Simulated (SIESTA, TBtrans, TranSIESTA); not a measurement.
# Transport through 4 layers of LiF(001) between Ag(100) leads (relaxed at zero bias, lead layers held), part 4 of 4

Which level of theory is enough for the transmission of 4 layers of LiF(001) between Ag(100) leads (relaxed at zero bias, lead layers held)? The current runs along the third cell vector; the first and last atoms are layers of the leads.

SIESTA 5.4.2, TranSIESTA 5.4.2 and TBtrans 5.4.2; PBE, numerical atomic orbitals (DZP), PseudoDojo norm-conserving files converted to PSML; other levels are named step by step (the session's first sound run).

So far, transmission at the Fermi level: step 5 (transmission at zero bias) 5.1e-6; step 7 (case periodic cell) 4.6e-6; step 9 (case basis SZP, periodic cell) 3.5e-6.

## (10) The junction at zero bias, case functional LDA, periodic cell

This step: LDA, numerical atomic orbitals (DZP), PseudoDojo norm-conserving files converted to PSML; periodic run of the junction (SIESTA 5.4.2).

Changed here: functional LDA, periodic cell. The functional moves the levels of the channel against the Fermi level. The electrode was run again at this level first.

DEV.fdf reads:

```
SystemLabel DEV
NumberOfAtoms 20
NumberOfSpecies 3
%block ChemicalSpeciesLabel
  1 47 Ag
  2 9 F
  3 3 Li
%endblock ChemicalSpeciesLabel
LatticeConstant 1.0 Ang
%block LatticeVectors
  2.934493 0.000000 0.000000
  0.000000 2.934493 0.000000
  0.000000 0.000000 34.375000
%endblock LatticeVectors
AtomicCoordinatesFormat Ang
%block AtomicCoordinatesAndAtomicSpecies
  0.000000 0.000000 1.037500 1
  1.467247 1.467247 3.112500 1
  0.000000 0.000000 5.187500 1
  1.467247 1.467247 7.262500 1
  0.000000 0.000000 9.346991 1
  1.467246 1.467246 11.381166 1
  1.467246 1.467246 14.179296 2
  0.000000 0.000000 14.198478 3
  -0.000000 -0.000000 16.187589 2
  1.467247 1.467247 16.177775 3
  1.467246 1.467246 18.187433 2
  0.000000 0.000000 18.197260 3
  0.000000 0.000000 20.195615 2
  1.467247 1.467247 20.176568 3
  -0.000000 0.000000 22.993995 1
  1.467246 1.467246 25.028060 1
  0.000000 0.000000 27.112500 1
  1.467247 1.467247 29.187500 1
  0.000000 0.000000 31.262500 1
  1.467247 1.467247 33.337500 1
%endblock AtomicCoordinatesAndAtomicSpecies
XC.Functional LDA
XC.Authors PW92
PAO.BasisSize DZP
PAO.EnergyShift 0.01 Ry
PAO.SplitNorm 0.15
Mesh.Cutoff 300 Ry
ElectronicTemperature 300 K
Spin non-polarized
MaxSCFIterations 200
SCF.MustConverge true
SCF.DM.Tolerance 0.0001
SCF.H.Tolerance 0.001 eV
SCF.Mixer.Method Pulay
SCF.Mixer.Weight 0.05
SCF.Mixer.History 10
WriteMullikenPop 1
PAO.Polarization.NonPerturbative true
%block kgrid.MonkhorstPack
  10 0 0 0.0
  0 10 0 0.0
  0 0 2 0.0
%endblock kgrid.MonkhorstPack
%block TS.Elecs
  Left
  Right
%endblock TS.Elecs
%block TS.Elec.Left
  HS ELEC.TSHS
  DM-init bulk
  chemical-potential Left
  semi-inf-direction -A3
  electrode-position 1
  bulk true
  Eta 0.0001 eV
  Out-of-core true
  tbt.Out-of-core false
%endblock TS.Elec.Left
%block TS.Elec.Right
  HS ELEC.TSHS
  DM-init bulk
  chemical-potential Right
  semi-inf-direction +A3
  electrode-position end -1
  bulk true
  Eta 0.0001 eV
  Out-of-core true
  tbt.Out-of-core false
%endblock TS.Elec.Right
%block TS.ChemPots
  Left
  Right
%endblock TS.ChemPots
%block TS.ChemPot.Left
  mu V/2
  contour.eq
    begin
      C-Left
      T-Left
    end
%endblock TS.ChemPot.Left
%block TS.Contour.C-Left
  part circle
  from -110.0 eV + V/2 to -10 kT + V/2
  points 40
  method g-legendre
%endblock TS.Contour.C-Left
%block TS.Contour.T-Left
  part tail
  from prev to inf
  points 10
  method g-fermi
%endblock TS.Contour.T-Left
%block TS.ChemPot.Right
  mu -V/2
  contour.eq
    begin
      C-Right
      T-Right
    end
%endblock TS.ChemPot.Right
%block TS.Contour.C-Right
  part circle
  from -110.0 eV - V/2 to -10 kT - V/2
  points 40
  method g-legendre
%endblock TS.Contour.C-Right
%block TS.Contour.T-Right
  part tail
  from prev to inf
  points 10
  method g-fermi
%endblock TS.Contour.T-Right
TS.Elecs.Neglect.Principal true
TS.Contours.Eq.Pole 2.5 eV
%block TS.Contours.nEq
  neq
%endblock TS.Contours.nEq
%block TS.Contour.nEq.neq
  part line
  from -|V|/2 - 5 kT to |V|/2 + 5 kT
  delta 0.02 eV
  method mid-rule
%endblock TS.Contour.nEq.neq
Diag.ParallelOverK true
SaveElectrostaticPotential true
DM.UseSaveDM true
SolutionMethod diagon
TS.HS.Save true
```

On the command line:

```console
> OMP_NUM_THREADS=1 mpirun -n 4 siesta DEV.fdf > lda.scf0.out
```

Log:

```text
[...]
initatomlists: Number of atoms, orbitals, and projectors:     20   304   300
siesta: k-grid: Number of k-points = 116
Attempting to read DM from file... Failed...
InitMesh: MESH = 32 x 32 x 360 = 368640
[...]
iscf     Eharris(eV)        E_KS(eV)     FreeEng(eV)     dDmax    Ef(eV) dHmax(eV)
[...]
scf:   22   -54054.857702   -54054.857702   -54054.875043  0.000055 -4.039242  0.002941
   scf:   23   -54054.857705   -54054.857703   -54054.875043  0.000073 -4.039306  0.001559
   scf:   24   -54054.857706   -54054.857705   -54054.875043  0.000043 -4.039299  0.001093
   scf:   25   -54054.857706   -54054.857706   -54054.875044  0.000038 -4.039283  0.000471
[...]
SCF Convergence by DM+H criterion
max |DM_out - DM_in|         :     0.0000383860
max |H_out - H_in|      (eV) :     0.0004708997
SCF cycle converged after 25 iterations
siesta:         Total =  -54054.857706
siesta:         Fermi =      -4.039283
Job completed
```

The job ended after 1.8 min (4 MPI ranks of Arm Neoverse V1, shared host; peak memory 1 GiB).

Counted from each run's Fermi level, the end layer's on-site energies lie 0.017 eV from those of the bulk electrode, a small step on average. The largest force on an atom between the electrode layers is 0.35 eV/Å.

## (11) Transmission at zero bias, case functional LDA, periodic cell

This step: LDA, numerical atomic orbitals (DZP), PseudoDojo norm-conserving files converted to PSML; Hamiltonian of the periodic cell between leads' self-energies (TBtrans 5.4.2).

TBT.fdf reads:

```
TS.Voltage 0 eV
TBT.HS DEV.TSHS
%block TBT.k
  18 0 0 0.0
  0 18 0 0.0
  0 0 1 0.0
%endblock TBT.k
%block TBT.Contour.line
  from -0.62 eV to 0.62 eV
  delta 0.04 eV
  method mid-rule
%endblock TBT.Contour.line
TBT.T.Bulk true
TBT.DOS.Gf true
TBT.T.Eig 0
TBT.Elecs.Eta 0.0001 eV
%include DEV.fdf
```

On the command line:

```console
> OMP_NUM_THREADS=1 mpirun -n 4 tbtrans TBT.fdf > lda.tbt0.out
```

Log:

```text
[set-up: chosen lines alone; mixer, timer, moment and ruler lines and repeats of a warning are left out throughout]
                           *  WELCOME TO TBtrans  *
reinit: Reading from file TBT.fdf
reinit: System Label: DEV
tbt: Number of transport k-points = 164
tbt: Electronic temperature (reference)             =  300.0000 K
tbt: No applied bias
tbt:           >> Electrodes <<
tbt: >> Left
tbt:   Chemical shift                               =    0.000000 eV
tbt:   Electronic temperature                       =  300.000000 K
[...]
tbt:   Chemical shift                               =    0.000000 eV
tbt:   Electronic temperature                       =  300.000000 K
tbt:   Electrode self-energy imaginary Eta          =  0.1000E-03 eV
ts:              >> TBtrans contour <<
 Left principal cell is perfect!
 Right principal cell is perfect!
Region (12): [A]-device
  [ 5 -- 16 ]
  [ 1 -- 4 ]
  [ 17 -- 20 ]
  [ 12 -- 16 ]
Region (4): [TRI] device region
tbt: [memory] sum of electrode and sparse: 6.065 MB
tbt: Estimated file size of DEV.TBT.nc: 5.964 MB
[...]
Currents (ensure entire Fermi function window):
Left -> Right, V [V] / I [A]:  0.00000     V /  0.00000     A
Left -> Right, V [V] / P [W]:  0.00000     V /  0.00000     W
```

It took 68 s on 4 MPI ranks; peak memory 0.2 GiB.

One spin. Table of transmission by energy, zero at the Fermi level:

```
energy (eV)  transmission
     -0.600        4.9e-6
     -0.560        4.9e-6
     -0.520        5.0e-6
     -0.480        5.1e-6
     -0.440        5.2e-6
     -0.400        5.2e-6
     -0.360        5.3e-6
     -0.320        5.4e-6
     -0.280        5.4e-6
     -0.240        5.5e-6
     -0.200        5.6e-6
     -0.160        5.7e-6
     -0.120        5.8e-6
     -0.080        5.9e-6
     -0.040        6.0e-6
      0.000        6.1e-6
      0.040        6.3e-6
      0.080        6.4e-6
      0.120        6.6e-6
      0.160        6.7e-6
      0.200        6.9e-6
      0.240        7.1e-6
      0.280        7.3e-6
      0.320        7.5e-6
      0.360        7.6e-6
      0.400        7.8e-6
      0.440        8.1e-6
      0.480        8.3e-6
      0.520        8.5e-6
      0.560        8.8e-6
      0.600        9.0e-6
```

The conductance is 6.2e-6 G0, 20 % over that of the case PBE, DZP. The thermopower is negative, since T(E) rises through the Fermi level. Per area that is a resistance of 181 Ω µm².

## (12) The junction at zero bias

This step: PBE, numerical atomic orbitals (DZP), PseudoDojo norm-conserving files converted to PSML; periodic run of the junction (SIESTA 5.4.2).

 The transverse mesh named in this case acts in the transmission step alone.

Edit DEV.fdf of step 10 so:

```diff
@@ -37,4 +37,4 @@
 %endblock AtomicCoordinatesAndAtomicSpecies
-XC.Functional LDA
-XC.Authors PW92
+XC.Functional GGA
+XC.Authors PBE
 PAO.BasisSize DZP
```

On the command line:

```console
> OMP_NUM_THREADS=1 mpirun -n 4 siesta DEV.fdf > dense.scf0.out
```

Log:

```text
[...]
initatomlists: Number of atoms, orbitals, and projectors:     20   304   300
siesta: k-grid: Number of k-points = 116
Attempting to read DM from file... Failed...
InitMesh: MESH = 32 x 32 x 360 = 368640
[...]
iscf     Eharris(eV)        E_KS(eV)     FreeEng(eV)     dDmax    Ef(eV) dHmax(eV)
[...]
scf:   24   -54084.342999   -54084.342998   -54084.360138  0.000086 -3.573940  0.002081
   scf:   25   -54084.342999   -54084.342999   -54084.360138  0.000051 -3.573965  0.001769
   scf:   26   -54084.343001   -54084.343000   -54084.360138  0.000087 -3.574006  0.001181
   scf:   27   -54084.343002   -54084.343001   -54084.360138  0.000051 -3.573970  0.000718
[...]
SCF Convergence by DM+H criterion
max |DM_out - DM_in|         :     0.0000507002
max |H_out - H_in|      (eV) :     0.0007175551
SCF cycle converged after 27 iterations
siesta:         Total =  -54084.343001
siesta:         Fermi =      -3.573970
Job completed
```

The job ended after 2 min (4 MPI ranks; peak memory 1 GiB).

Counted from each run's Fermi level, the end layer's on-site energies lie 0.018 eV from those of the bulk electrode, a small step on average.

## (13) T(E) at 0 V

This step: PBE, numerical atomic orbitals (DZP), PseudoDojo norm-conserving files converted to PSML; Hamiltonian of the periodic cell between leads' self-energies (TBtrans 5.4.2).

Edit TBT.fdf of step 11 so:

```diff
@@ -3,4 +3,4 @@
 %block TBT.k
-  18 0 0 0.0
-  0 18 0 0.0
+  36 0 0 0.0
+  0 36 0 0.0
   0 0 1 0.0
```

On the command line:

```console
> OMP_NUM_THREADS=1 mpirun -n 4 tbtrans TBT.fdf > dense.tbt0.out
```

Log:

```text
[set-up: chosen lines alone; mixer, timer, moment and ruler lines and repeats of a warning are left out throughout]
                           *  WELCOME TO TBtrans  *
reinit: Reading from file TBT.fdf
reinit: System Label: DEV
tbt: Number of transport k-points = 650
tbt: Electronic temperature (reference)             =  300.0000 K
tbt: No applied bias
tbt:           >> Electrodes <<
tbt: >> Left
tbt:   Chemical shift                               =    0.000000 eV
tbt:   Electronic temperature                       =  300.000000 K
[...]
tbt:   Chemical shift                               =    0.000000 eV
tbt:   Electronic temperature                       =  300.000000 K
tbt:   Electrode self-energy imaginary Eta          =  0.1000E-03 eV
ts:              >> TBtrans contour <<
 Left principal cell is perfect!
 Right principal cell is perfect!
Region (12): [A]-device
  [ 5 -- 16 ]
  [ 1 -- 4 ]
  [ 17 -- 20 ]
  [ 12 -- 16 ]
Region (4): [TRI] device region
tbt: [memory] sum of electrode and sparse: 6.282 MB
tbt: Estimated file size of DEV.TBT.nc: 23.623 MB
[...]
Currents (ensure entire Fermi function window):
Left -> Right, V [V] / I [A]:  0.00000     V /  0.00000     A
Left -> Right, V [V] / P [W]:  0.00000     V /  0.00000     W
```

Run time: 4.5 min. Hardware: 4 MPI ranks; peak memory 0.3 GiB.

One spin. Table of transmission by energy, zero at the Fermi level:

```
energy (eV)  transmission
     -0.600        3.3e-6
     -0.560        3.4e-6
     -0.520        3.4e-6
     -0.480        3.5e-6
     -0.440        3.6e-6
     -0.400        3.7e-6
     -0.360        3.7e-6
     -0.320        3.8e-6
     -0.280        3.9e-6
     -0.240        3.9e-6
     -0.200        4.0e-6
     -0.160        4.1e-6
     -0.120        4.2e-6
     -0.080        4.3e-6
     -0.040        4.5e-6
      0.000        4.6e-6
      0.040        4.7e-6
      0.080        4.9e-6
      0.120        5.0e-6
      0.160        5.2e-6
      0.200        5.4e-6
      0.240        5.6e-6
      0.280        5.8e-6
      0.320        6.0e-6
      0.360        6.2e-6
      0.400        6.4e-6
      0.440        6.6e-6
      0.480        6.9e-6
      0.520        7.1e-6
      0.560        7.4e-6
      0.600        7.7e-6
```

The conductance is 4.6e-6 G0, 10 % under that of the case PBE, DZP. The thermopower is negative, since T(E) rises through the Fermi level. Per area that is a resistance of 241 Ω µm².

## (14) Levels compared

This step: transmission of one junction over levels of basis, functional and code, with cost (SIESTA post-processed).

The levels are set side by side. They share one geometry, unless a row names other leads, so they differ by the settings that each row names.

Times from shared hosts. Ladder, by row:

```
                                 level  program  T at E_F, sum over listed spins  conductance (G0)  r.m.s. of T(E) from the first row  core-minutes, all zero-bias steps
                              PBE, DZP  TBtrans                          5.13e-6           5.14e-6                                  0                              22.74
                         periodic cell  TBtrans                          4.61e-6           4.61e-6                            6.69e-7                               13.6
              basis SZP, periodic cell  TBtrans                          3.55e-6           3.55e-6                            1.82e-6                               5.85
         functional LDA, periodic cell  TBtrans                          6.15e-6           6.15e-6                            1.18e-6                              12.74
periodic cell, transverse k mesh 36×36  TBtrans                          4.60e-6           4.60e-6                            6.71e-7                                 27
```

1e-10 stands for smaller values and for energies where a level's lead has no channel. The transmission by energy, zero at the Fermi level:

```
energy (eV)  PBE, DZP  periodic cell  basis SZP, periodic cell  functional LDA, periodic cell  periodic cell, transverse k mesh …
     -0.600    4.4e-6         3.3e-6                    3.8e-6                         4.9e-6                              3.3e-6
     -0.520    4.6e-6         3.4e-6                    3.7e-6                         5.0e-6                              3.4e-6
     -0.440    4.6e-6         3.6e-6                    3.6e-6                         5.2e-6                              3.6e-6
     -0.360    4.6e-6         3.7e-6                    3.6e-6                         5.3e-6                              3.7e-6
     -0.240    4.8e-6         4.0e-6                    3.6e-6                         5.5e-6                              3.9e-6
     -0.160    4.9e-6         4.1e-6                    3.5e-6                         5.7e-6                              4.1e-6
     -0.080    5.0e-6         4.3e-6                    3.5e-6                         5.9e-6                              4.3e-6
      0.000    5.1e-6         4.6e-6                    3.5e-6                         6.1e-6                              4.6e-6
      0.080    5.3e-6         4.9e-6                    3.6e-6                         6.4e-6                              4.9e-6
      0.160    5.5e-6         5.2e-6                    3.6e-6                         6.7e-6                              5.2e-6
      0.240    5.7e-6         5.6e-6                    3.7e-6                         7.1e-6                              5.6e-6
      0.360    6.1e-6         6.2e-6                    3.8e-6                         7.6e-6                              6.2e-6
      0.440    6.3e-6         6.6e-6                    3.8e-6                         8.1e-6                              6.6e-6
      0.520    6.7e-6         7.1e-6                    3.9e-6                         8.5e-6                              7.1e-6
      0.600    7.3e-6         7.7e-6                    4.0e-6                         9.0e-6                              7.7e-6
```

## (15) Outcome

* conductance, PBE, DZP: 5.1e-6 G₀
* conductance, periodic cell: 4.6e-6 G₀
* conductance, basis SZP, periodic cell: 3.6e-6 G₀
* conductance, functional LDA, periodic cell: 6.2e-6 G₀
* conductance, periodic cell, transverse k mesh 36×36: 4.6e-6 G₀
* largest force component left on a free atom in the relaxation shown, at its settings: 0.0232 eV/Å

What this shows: The conductance is 5.1e-6 G0 by PBE, DZP and spans 3.6e-6 (basis SZP, periodic cell) to 6.2e-6 G0 (functional LDA, periodic cell) over the 5 levels of the ladder counted here; side tests aren't counted. So the choice matters moderately. In the case PBE, DZP the junction passes 5.7e-4 % of what the lead's channels allow, which is tunnelling. Among rungs that give a conductance the cost spans 5.8 to 27 core-minutes on shared hosts, where costs within about 30 % count as alike and the number of cycles enters too; no other level comes within 10 % of the conductance by PBE, DZP. T(E) is not on one transverse mesh throughout (18×18 and 36×36), so differences between cases hold the meshes' errors too. TranSIESTA warns that the electrodes have fewer than the 20 k-points along the current that it recommends. The first level has open boundaries; rungs on a periodic cell are best compared with each other, since against an open run the change of boundary enters too. The barrier is strained to the lead's lattice, with one termination and registry; semilocal functionals give it too small a gap. Of the session's 17 records, 4 are not shown: repeated electrode runs and relaxations, cycles of the same form as earlier ones, some side tests of settings, or summaries that rest on unsound runs.

[Logs are printed without paths, hosts, clocks, repeated set-up lines and the standing remarks that a program may print on its own settings, such as how far it seeks lower states.]

[Hosts, paths, dates, database ids (printed as entryN), source tags and the programs' standing remarks are cut or masked in the printed files.]

[The hand estimate by Mott's formula is printed only where it lies within 25 % of the full integral.]
